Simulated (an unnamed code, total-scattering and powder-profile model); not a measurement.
# Local structure from G(r)

The sample is crystalline Zn2GaNiSe4. G(r) = 4πr[ρ(r) − ρ₀] is calculated in real space: each pair gives a Gaussian of variance (Ui + Uj)(1 − δ₂/r² + Qbroad²r²) and weight bi bj/⟨b⟩², damped by exp(−(Qdamp r)²/2) and cut at Qmax. Settings: X-ray weights (bi = Z), Uiso Se 0.0081, Ga 0.0091, Zn 0.0104, Ni 0.0085 Å², Qmax 18 Å⁻¹, Qdamp 0.06 Å⁻¹, Qbroad 0.017 Å⁻¹, δ₂ 0 Å², r up to 12.0 Å.

```
r (Å)  G (Å⁻²)
 1.00    -0.58
 1.20    -0.70
 1.40    -0.80
 1.60    -0.93
 1.80    -1.03
 2.00    -1.08
 2.20     0.24
 2.40     2.82
 2.60     0.67
 2.80    -1.40
 3.00    -1.74
 3.20    -1.80
 3.40    -1.79
 3.60    -0.78
 3.80     2.73
 4.00     3.63
 4.20    -0.08
 4.40     0.87
 4.60     3.75
 4.80    -0.35
 5.00    -2.20
 5.20    -2.20
 5.40    -1.63
 5.60    -0.76
 5.80    -0.68
 6.00     0.71
 6.20    -0.74
 6.40    -1.89
 6.60     0.48
 6.80     3.45
 7.00     1.93
 7.20     1.46
 7.40    -0.95
 7.60    -1.95
 7.80    -0.68
 8.00     0.20
 8.20     2.12
 8.40    -0.51
 8.60    -0.61
 8.80     1.17
 9.00     0.30
 9.20    -1.74
 9.40    -2.88
 9.60    -2.01
 9.80    -0.54
10.00    -0.51
10.20     1.82
10.40     5.26
10.60     4.17
10.80     0.12
11.00    -1.73
11.20    -2.60
11.40    -2.81
11.60    -1.09
11.80     1.58
12.00     0.46
```

**Question.** Assign the peaks at low r and give the coordination.

| maximum (Å) | G (Å⁻²) | heaviest pairs near it |
| --- | --- | --- |
| 2.42 | 2.9 | Se–Ni 2.320 Å, 1 per Se on average; Se–Ga 2.504 to 2.523 Å, 1 per Se on average; Se–Zn 2.388 to 2.436 Å, 2 per Se on average |
| 3.92 | 4.2 | Se–Se 3.900 to 4.008 Å, 9 per Se on average; Zn–Zn 3.900 to 3.995 Å, 9 per Zn on average; Ga–Ga 3.900 Å, 6 per Ga on average |

Weights bi bj/⟨b⟩² an atom pair: Se–Se 1.14, Se–Ga 1.04, Se–Zn 1.00, Se–Ni 0.94, Ga–Ga 0.95, Ga–Zn 0.92, Ga–Ni 0.85, Zn–Zn 0.89, Zn–Ni 0.83, Ni–Ni 0.77.

Some elements scatter nearly alike (Se and Ga; Se and Zn; Se and Ni; Ga and Zn; Ga and Ni; Zn and Ni), so their split among the neighbours comes from the model, not from G(r).

Below the shortest distance G follows −4πρ₀r with ρ₀ = 0.0462 Å⁻³, a slope of -0.580 Å⁻³. The cut at Qmax adds ripples of period 2π/Qmax = 0.35 Å.

The structure:

Space group R3m (no. 160), a = 3.8996 Å, c = 39.4749 Å.

| site | atom | x | y | z |
| --- | --- | --- | --- | --- |
| 3a | Se | 2/3 | 1/3 | 0.0185 |
| 3a | Se | 1/3 | 2/3 | 0.1024 |
| 3a | Se | 0 | 0 | 0.1865 |
| 3a | Se | 2/3 | 1/3 | 0.2788 |
| 3a | Ga | 0 | 0 | 0.2499 |
| 3a | Zn | 2/3 | 1/3 | 0.0793 |
| 3a | Zn | 1/3 | 2/3 | 0.1629 |
| 3a | Ni | 0 | 0 | 0.0041 |

A made-up structure: cell and coordinates come from a PBEsol relaxation of a made-up starting structure.

Cost of the run (unnamed code, cell relaxation, PBEsol, spin-polarised, Zn2GaNiSe4, 8 atoms, k-mesh 8×8×8, cutoff 420 eV): 8.9 min of wall time on 4 threads of Arm Neoverse V1, shared host.

[Logs are printed without paths, hosts, clocks, repeated set-up lines and the standing remarks that a program may print on its own settings, such as how far it seeks lower states.]

[A formula made up here can match a known compound.]
